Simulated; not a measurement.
## Bands, cutoff and cost in G0W0 for ZrSe2 (1T monolayer)

Aim: see how the G0W0 gap of ZrSe2 (1T monolayer) on LDA moves with empty bands and screening cutoff, and what each rung costs.

Main program and level: unnamed code; G0W0 on LDA, plane waves, PAW.

## (1) Set-up

The cell holds 3 atoms: 1 Zr and 2 Se. Cell: a = 3.718 Å, b = 3.718 Å, c = 29.400 Å, α = 90.0°, β = 90.0°, γ = 120.0°. Vacuum lies along c.

The structure was relaxed with LDA. The runs that relaxed it are not among those shown. The default PAW set here is soft_2. Its files were made with PBE. The Coulomb interaction is cut off across the vacuum.

## (2) 172 empty bands, screening to 36 eV

G0W0 replaces the xc potential by the self-energy, built once from these orbitals. Only a window of levels is corrected, while the sums run over the empty bands that the input names.

input.yaml reads:

```yaml
crystal:
  lattice:
    - [3.7181811672, 0.0, 0.0]
    - [-1.8590905836, 3.2200393467, 0.0]
    - [0.0, 0.0, 29.4]
  atoms:
    - { symbol: Zr, position: [0.0, 0.0, 0.5] }
    - { symbol: Se, position: [0.3333333333, 0.6666666667, 0.5531120777] }
    - { symbol: Se, position: [0.6666666667, 0.3333333333, 0.4468879223] }
  periodic: [true, true, false]
kpoints:
  mp_grid: { grid: [6, 6, 1] }
hamiltonian:
  xc: lda
scf:
  occupations: { method: fixed }
gw:
  n_empty_bands: 172
  ecut_chi: 36
  qp_bands: [v2, c2]
  qp_kpoints: band_edges
  screening: { model: contour_deformation }
```

Launch:

```sh
dft run input.yaml --threads 4 --pin off --max-ram 17510MiB --backend cpu --events-out ev --progress --plain --runs-dir out
```

Numbers of over 12 decimals in the logs are rounded to 6 here.

The log of the run:

```text
Engine: dft, aarch64-unknown-linux-gnu
Pseudopotentials: kind: paw
Pseudopotential: Zr, paw, valence charge 12, recommended cutoff 420 eV (normal), Zr.paw
Pseudopotential: Se, paw, valence charge 16, recommended cutoff 420 eV (normal), Se.paw
Functional definition: SPW92
  exchange = slater_x
  correlation = pw_c
Crystal: 3 atoms, lattice volume = 351.997 Å³
Basis set: ecut = 420 eV, 6879 PW (Γ)
Bands: 27, of which v1, the nominal top of the filled ones, is band 22 counted from 1 (21 counted from 0)
Symmetry: 12 space group operations
Space group: P-3m1 (ITA 164), of the structure as read, at distance tolerance 7.1e-5 Å
k-points: 7 of 36
Non-local potential: Zr, projectors of the file, l = 0: 3, l = 1: 2, l = 2: 2, l = 3: 2
Non-local potential: Se, projectors of the file, l = 0: 2, l = 1: 2, l = 2: 3, l = 3: 1
PAW form: soft (Blöchl's): semilocal exchange-correlation on the pseudo side does not see the compensation charge
PAW frozen core: Zr, regenerated for the run's functional, and the local potential with it (the file was generated under x = pbe(κ = 0.804, μ = 0.219515), c = pbe(β = 0.066725))
PAW frozen core: Se, regenerated for the run's functional, and the local potential with it (the file was generated under x = pbe(κ = 0.804, μ = 0.219515), c = pbe(β = 0.066725))
PAW one-centre angular grid: Zr, 590 points (default); XC on 64 Gauss nodes
PAW one-centre angular grid: Se, 590 points (default); XC on 64 Gauss nodes
Initial density: superposition of atomic densities (neutral atoms: chi_scale 0, normalization atom), corrected by the library's trained network
Initial wavefunctions: pseudopotential atomic-orbital guess
Functional: x = slater, c = lda
SCF iter   1: F=—  HF=-14847.831509 eV  |F-HF|=—  |Δ(HF+E_count)|=         —  Δρ=2.12e-3  dr2=5.73e-3  ethr=1.77e-3  ⟨swp⟩=6.0  Hψ=778  notcnv=0  defer=20
preconditioner: auto → Resta (q_TF=auto, 1.929 Å⁻¹)  ε∞=2.0  [insulator: Δε(μ)=0.300 eV  Ē_g=8.000 eV  n_scr=18 (ndim 8)  ℏωp=7.9 eV  f_vac=0.770  ε∞_Penn≈2.0  vacuum switching on, ρ_ref=4.6e-3 e/Å³]
SCF iter   2: F=—  HF=-14847.827276 eV  |F-HF|=—  |Δ(HF+E_count)|=   4.23e-3  Δρ=1.08e-3  dr2=1.52e-3  ethr=1.30e-5  ⟨swp⟩=3.7  Hψ=516  notcnv=0  defer=20
SCF iter   3: F=—  HF=-14847.827773 eV  |F-HF|=—  |Δ(HF+E_count)|=   4.97e-4  Δρ=3.35e-4  dr2=1.33e-3  ethr=3.45e-6  ⟨swp⟩=3.1  Hψ=324  notcnv=0  defer=20
SCF iter   4: F=—  HF=-14847.827564 eV  |F-HF|=—  |Δ(HF+E_count)|=   2.09e-4  Δρ=7.75e-5  dr2=2.07e-5  ethr=3.02e-6  ⟨swp⟩=2.7  Hψ=264  notcnv=0  defer=20
SCF iter   5: F=—  HF=-14847.827575 eV  |F-HF|=—  |Δ(HF+E_count)|=   1.12e-5  Δρ=2.05e-5  dr2=1.48e-6  ethr=4.71e-8  ⟨swp⟩=3.3  Hψ=367  notcnv=0  defer=20
SCF iter   6: F=—  HF=-14847.827577 eV  |F-HF|=—  |Δ(HF+E_count)|=   1.60e-6  Δρ=6.58e-6  dr2=2.19e-7  ethr=3.37e-9  ⟨swp⟩=2.7  Hψ=375  notcnv=0  defer=20
SCF iter   7: F=-14847.827577 eV  HF=-14847.827577 eV  |F-HF|=1.06e-7  |Δ(HF+E_count)|=   1.25e-7  Δρ=3.08e-6  dr2=3.16e-8  ethr=2.27e-10  ⟨swp⟩=15.1  Hψ=924  notcnv=0
SCF 1 converged in 7 iterations: F = -14847.827577 eV  dr2 = 3.16e-8
  greatest PAW one-centre occupation: 1.000 electrons in one spin orbital (limit 2), on the Se atom at site 2 (counted from 0), in its partial waves of l = 2
NSCF: frozen V_eff on 7 k-points
G₀W₀ screening: q 1/7
[... further progress lines ...]
SCF converged after 7 iterations
Free energy (F): -14847.827577 eV
Harris-Foulkes:  -14847.827577 eV  (|F-HF|=1.06e-7)
Internal energy: -14847.827577 eV  (E = F + TS)
E sigma→0 (E₀):  -14847.827577 eV
Fermi energy:    -5.679992 eV
--- Per-component energies (eV) ---
  E_band       = -1534.427206
  E_kinetic    = 573.972768
  E_local      = -89234.666313  (includes V_loc(G=0)·N_el)
  E_nonlocal   = -1096.940020
  E_hartree    = 44133.389219
  E_xc         = -369.146333
  E_vxc        = -389.468512  (∫ρ·V_xc dr)
  E_paw        = -6501.642384  (= ΣΔE_a)
  E_vpaw       = 345.872060  (= ΣTr[D̂ρ^β])
  E_aug_tail   = -0.001186  (compensation charges beyond the density's cutoff)
  E_ewald      = 37642.401547
  E_core_change = 4.805125  (= ΣΔE_core)
  E_smearing   = -0.000000  (= −TS)
  E_closure    = -0.000000  (closes the sum)
  Σ components = -14847.827577   (vs F -14847.827577, Δ=0.00e0)
--- Band table (eV; the first three rows and the last of 7) ---
  k-point 0: bands = [... 18 lower, -8.3528, -6.9953, -5.6800, -5.6800, -4.6805, -4.6805, -4.0821, -1.1810, ... 1 higher]
  k-point 1: bands = [... 18 lower, -8.2249, -7.4274, -6.4982, -6.4255, -4.7278, -3.8510, -3.5614, -2.0403, ... 1 higher]
  k-point 2: bands = [... 18 lower, -8.5908, -8.1905, -6.9450, -6.8229, -5.2015, -3.2406, -2.9847, -1.3319, ... 1 higher]
  k-point 6: bands = [... 18 lower, -9.3423, -7.9467, -7.9467, -7.8032, -3.8801, -3.2685, -3.2685, -1.1541, ... 1 higher]
--- G₀W₀: contour deformation, 8 samples at zero and on the imaginary axis and 2 off it, 36 q-points, 172 empty bands' worth ---
  eigenvalues of the whole cell's RPA ε∞ on this k-mesh (on a slab, of 1 + 4πα/V) = 1.1709, 6.7717, 6.7717; static W/v taken at q = 0 is 0.364424
  bands read: the sum over 194 bands ends inside a degenerate multiplet in 1 slot, whose members it reads at an even weight; the widest, k=6: bands 194 to 195 (counted from 1) at 1/2 each
  gw.qp_kpoints: band_edges: 6 of 7 stored k-points solved, in 1 pass; an edge of the gap read off the rows below is read off those points alone
    valence top: of the k-points left out ik 6 came nearest to being solved in a further pass, in band 22 (counted from 1, as in the quasiparticle table): it holds the edge there only if its correction is more favourable than any solved in that band by at least 2.120 eV; those differ by 0.192 eV
    conduction bottom: of the k-points left out ik 6 came nearest to being solved in a further pass, in band 23 (counted from 1, as in the quasiparticle table): it holds the edge there only if its correction is more favourable than any solved in that band by at least 1.498 eV; those differ by 0.085 eV
  `?` marks the rows in doubt; gw_qp.tsv's column doubts and the gw_qp event give each row's grounds
    ik  band        ε_KS         Σx   Σc(E_QP)       V_xc       Z   E_QP_lin       E_QP  E_QP is
     0    21     -5.6800   -17.5599     1.6658   -16.1235  0.6951    -5.4534    -5.4505  root
     0    22     -5.6800   -17.5599     1.6658   -16.1235  0.6951    -5.4534    -5.4505  root
     0    23     -4.6805   -10.6853    -4.6750   -16.2990  0.6780    -3.5660    -3.7418  root ?
     0    24     -4.6805   -10.6853    -4.6750   -16.2990  0.6780    -3.5660    -3.7418  root ?
     1    21     -6.4982   -16.8497     2.1178   -14.7937  0.6808    -6.4366    -6.4364  root
     1    22     -6.4255   -16.8374     1.4227   -15.6473  0.6850    -6.1959    -6.1928  root
     1    23     -4.7278   -10.4282    -4.4142   -15.7405  0.6788    -3.6910    -3.8297  root ?
     1    24     -3.8510   -11.2758    -4.6372   -16.8491  0.6643    -2.7731    -2.9148  root ?
     2    21     -6.9450   -17.1670     2.2815   -14.9476  0.6662    -6.8826    -6.8829  root
     2    22     -6.8229   -17.2705     1.9529   -15.4464  0.6789    -6.6954    -6.6941  root
     2    23     -5.2015   -10.1027    -4.0544   -15.0106  0.6854    -4.2421    -4.3480  root ?
     2    24     -3.2406   -10.9690    -5.5159   -17.4781  0.6526    -2.0666    -2.2475  root ?
     3    21     -7.2952   -17.0891     2.4482   -14.6391  0.6621    -7.2970    -7.2970  root
     3    22     -6.7819   -17.5563     2.1857   -15.4556  0.6818    -6.6975    -6.6970  root
     3    23     -5.3867   -10.3112    -3.8428   -15.0156  0.6867    -4.4444    -4.5250  root
     3    24     -3.0485   -11.0932    -5.9662   -18.0979  0.6456    -1.7958    -2.0100  root ?
     4    21     -7.5640   -16.8887     1.9654   -15.0898  0.6626    -7.3993    -7.3976  root
     4    22     -6.5682   -17.3735     2.2054   -15.2506  0.6782    -6.4862    -6.4857  root
     4    23     -4.3789   -10.2259    -4.8076   -15.9416  0.6682    -3.3264    -3.4708  root ?
     4    24     -3.9538   -10.5670    -4.2494   -15.6856  0.6706    -2.9812    -3.0846  root ?
     5    21     -7.8856   -17.1877     2.3913   -14.8853  0.6548    -7.7972    -7.7967  root
     5    22     -7.2655   -17.2840     2.4194   -14.9056  0.6624    -7.2253    -7.2245  root
     5    23     -4.4892   -10.5364    -4.2686   -15.6687  0.6744    -3.5083    -3.6255  root ?
     5    24     -3.3402   -10.5573    -5.2311   -16.7439  0.6551    -2.2346    -2.3847  root ?
```

Elapsed: 34 s, on 4 threads of Arm Neoverse V1, shared host; peak memory 1.2 GiB.

Numbers from this step:

```
bands summed                                 : 194
plane waves in the screening matrix          : 167
q-points in the mesh                         : 36
G0W0 gap on the mesh                         : 0.9255 eV
k of the valence top                         : 0, 0, 0
k of the conduction bottom                   : 0, -0.5, 0
starting gap on the mesh                     : 0.2933 eV
Z at the valence top                         : 0.6951
Z at the conduction bottom                   : 0.6867
least direct G0W0 gap on the computed points : 1.709 eV
```

The gap on the mesh goes from 0.29 eV to 0.93 eV, a correction of +0.63 eV. Between the two edge states, bare exchange in place of the xc potential would open the gap by 6.14 eV, and correlation takes back 5.51 eV.

## (3) 418 empty bands, screening to 65 eV

Another rung: the empty bands reach about as high as the screening cutoff, so the two stay in balance.

input.yaml: that of step 2 with these lines changed.

```diff
@@ -16,5 +16,6 @@
   occupations: { method: fixed }
+  convergence: { dr2_threshold: 1.0e-10 }
 gw:
-  n_empty_bands: 172
-  ecut_chi: 36
+  n_empty_bands: 418
+  ecut_chi: 65.0
   qp_bands: [v2, c2]
```

The log of the run:

```text
[...]
Crystal: 3 atoms, lattice volume = 351.997 Å³
Basis set: ecut = 420 eV, 6879 PW (Γ)
Bands: 27, of which v1, the nominal top of the filled ones, is band 22 counted from 1 (21 counted from 0)
[... 1 set-up line as in the run before ...]
[...]
k-points: 7 of 36
[...]
SCF iter   1: F=—  HF=-14847.831509 eV  |F-HF|=—  |Δ(HF+E_count)|=         —  Δρ=2.12e-3  dr2=5.73e-3  ethr=1.77e-3  ⟨swp⟩=6.0  Hψ=778  notcnv=0  defer=20
[...]
SCF iter  10: F=-14847.827577 eV  HF=-14847.827577 eV  |F-HF|=9.09e-12  |Δ(HF+E_count)|=  1.96e-10  Δρ=7.22e-8  dr2=2.43e-11  ethr=1.00e-12  ⟨swp⟩=15.3  Hψ=935  notcnv=0
SCF 1 converged in 10 iterations: F = -14847.827577 eV  dr2 = 2.43e-11
[...]
NSCF: frozen V_eff on 7 k-points
G₀W₀ screening: q 1/7
[... further progress lines ...]
SCF converged after 10 iterations
Free energy (F): -14847.827577 eV
[...]
Internal energy: -14847.827577 eV  (E = F + TS)
E sigma→0 (E₀):  -14847.827577 eV
Fermi energy:    -5.680287 eV
[...]
--- Band table (eV; the first three rows and the last of 7) ---
  k-point 0: bands = [... 18 lower, -8.3531, -6.9956, -5.6803, -5.6803, -4.6808, -4.6808, -4.0824, -1.1813, ... 1 higher]
  k-point 1: bands = [... 18 lower, -8.2252, -7.4277, -6.4985, -6.4258, -4.7281, -3.8513, -3.5617, -2.0406, ... 1 higher]
  k-point 2: bands = [... 18 lower, -8.5911, -8.1908, -6.9453, -6.8232, -5.2018, -3.2409, -2.9850, -1.3322, ... 1 higher]
  k-point 6: bands = [... 18 lower, -9.3426, -7.9469, -7.9469, -7.8034, -3.8805, -3.2688, -3.2688, -1.1544, ... 1 higher]
[...]
0    21     -5.6803   -17.5599     1.3719   -16.1235  0.6881    -5.7449    -5.7447  root
     0    22     -5.6803   -17.5599     1.3719   -16.1235  0.6881    -5.7449    -5.7447  root
     0    23     -4.6808   -10.6853    -4.8467   -16.2990  0.6723    -3.8423    -3.9140  root
     0    24     -4.6808   -10.6853    -4.8467   -16.2990  0.6723    -3.8423    -3.9140  root
     1    21     -6.4985   -16.8496     1.8775   -14.7937  0.6740    -6.6793    -6.6770  root
     1    22     -6.4258   -16.8373     1.1529   -15.6474  0.6786    -6.4629    -6.4628  root
     1    23     -4.7281   -10.4282    -4.5957   -15.7405  0.6732    -3.9544    -4.0116  root
     1    24     -3.8513   -11.2758    -4.8514   -16.8491  0.6584    -3.0676    -3.1295  root
[...]
5    21     -7.8859   -17.1877     2.1670   -14.8853  0.6488    -8.0224    -8.0213  root
     5    22     -7.2658   -17.2840     2.1912   -14.9056  0.6555    -7.4563    -7.4530  root
     5    23     -4.4895   -10.5365    -4.4632   -15.6687  0.6686    -3.7712    -3.8204  root
     5    24     -3.3405   -10.5573    -5.4352   -16.7438  0.6503    -2.5211    -2.5892  root
```

The job ended after 2.3 min (4 threads; peak memory 2.6 GiB).

This step gave:

| Quantity | Value |
| --- | --- |
| bands summed | 440 |
| plane waves in the screening matrix | 465 |
| q-points in the mesh | 36 |
| G0W0 gap on the mesh | 1.020 eV |
| k of the valence top | 0, 0, 0 |
| k of the conduction bottom | 0, -0.5, 0 |
| starting gap on the mesh | 0.2933 eV |
| Z at the valence top | 0.6881 |
| Z at the conduction bottom | 0.6813 |
| least direct G0W0 gap on the computed points | 1.831 eV |

Against the run with 6×6×1 mesh, 172 empty bands, screening to 36 eV, the gap moves by +0.09 eV.

## (4) Convergence and cost

Times are wall times on 4 threads of Arm Neoverse V1, shared host, good to a factor of about two.

```csv
mesh,files,frequency,bands summed,cutoff (eV),start (eV),G0W0 (eV),time,host memory (GiB)
6×6×1,default PAW,contour deformation,194,36,0.293,0.926,34 s,1.2
6×6×1,default PAW,contour deformation,440,65,0.293,1.020,2.3 min,2.6
```

The parts of the quasiparticle energy at the two band edges (eV; QP = start + Σx + Σc − Vxc):

| run | edge | start | Σx | Σc | Vxc | Z | QP |
| --- | --- | --- | --- | --- | --- | --- | --- |
| 194 bands | valence top | -5.68 | -17.56 | 1.67 | -16.12 | 0.70 | -5.45 |
| 194 bands | conduction bottom | -5.39 | -10.31 | -3.84 | -15.02 | 0.69 | -4.53 |
| 440 bands | valence top | -5.68 | -17.56 | 1.37 | -16.12 | 0.69 | -5.74 |
| 440 bands | conduction bottom | -5.39 | -10.31 | -4.04 | -15.02 | 0.68 | -4.72 |

## (5) What came out

| Quantity | Value |
| --- | --- |
| 194 bands, 36 eV | 0.926 eV |
| 440 bands, 65 eV | 1.020 eV |
| estimated limit in bands and cutoff | 1.09 eV |
| mesh and start | 6×6×1, LDA |

In words: A line in one over the bands through the two rungs gives 1.09 eV, +0.07 eV from the top rung; with two points alone it is an unchecked estimate. The rungs stand 0.17 eV (194 bands) and 0.07 eV (440 bands) from it. From 194 to 440 bands the gap moves by +0.09 eV while the time grows 4.1-fold. Σc changes by −0.29 eV at the valence top and −0.20 eV at the conduction bottom, so the levels themselves move more than the gap between them. The mesh in the plane is coarse for a sheet; gap and any exciton binding can still move on denser ones. The many-body steps are scalar-relativistic: spin-orbit coupling is not in them.

[Paths, hosts, dates, memory and timing lines, banners, echoed tables and standing remarks are left out of the program output.]

[Logs are printed without paths, hosts, clocks, repeated set-up lines and the standing remarks that a program may print on its own settings, such as how far it seeks lower states.]

[Runs of the session that timed out or met a known fault of the program may be left out.]

[Cells called generated may have been cut or substituted from an entry of the Crystallography Open Database or the Materials Project.]

[Hosts, paths, dates, database ids (printed as entryN), source tags and the programs' standing remarks are cut or masked in the printed files.]
